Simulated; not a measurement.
# Calculated records

### 4-layer 2H-WOS (2H stacking) in a perpendicular field

The cell holds 12 atoms: 4 S, 4 W and 4 O. Cell: a = 2.955 Å, b = 2.955 Å, c = 37.111 Å, α = 90.0°, β = 90.0°, γ = 120.0°. Regions: layer 1: 2H-WOS, 3 atoms (1 S, 1 W and 1 O); layer 2: 2H-WOS, 3 atoms (1 S, 1 W and 1 O); layer 3: 2H-WOS, 3 atoms (1 S, 1 W and 1 O); layer 4: 2H-WOS, 3 atoms (1 S, 1 W and 1 O). Vacuum lies along c.

```
method                                                  : plane-wave DFT, PBEsol-D3(BJ), built-in PAW (and 4 further levels or steps)
program                                                 : unnamed code
settings of one run                                     : cutoff 420 eV, 18×18×1 k-mesh, smearing width 0.02585 eV, 4 layers, stack 4-layer 2H-WOS (2H stacking), PAW set soft 2
cost                                                    : 13 runs, 33 min in all on 4 threads of Arm Neoverse V1, shared host (the runs of this entry)
notes                                                   : The program’s warnings: xc potential rough in thin density. There is no gap over 0.03 eV, with or without the field. The main runs have no spin polarisation; a magnetic state could lie lower and would change these results. The field series itself is without spin-orbit coupling.
gap without field                                       : none
work function, upper face                               : 6.46 eV
step between the vacuum levels                          : 3.35 eV
equivalent conductor thickness, atoms held              : 20.5 Å
equivalent conductor thickness, atoms relaxed           : 20.9 Å
largest split over 2k that stays linear in k at 0.3 V/Å : 0.255 eV Å
```

The induced dipole equals that of a perfect conductor 20.52 Å thick, while the outer atoms lie 19.11 Å apart. The two faces differ: the vacuum level above lies 3.35 eV higher than the one below.

[Logs are printed without paths, hosts, clocks, repeated set-up lines and the standing remarks that a program may print on its own settings, such as how far it seeks lower states.]

[Hosts, paths, dates, database ids (printed as entryN), source tags and the programs' standing remarks are cut or masked in the printed files.]

[Maps of the electrostatic potential energy from the program leave out the sawtooth potential of an applied field or a dipole correction, so their vacuum need not be flat; planar profiles and work functions include it.]
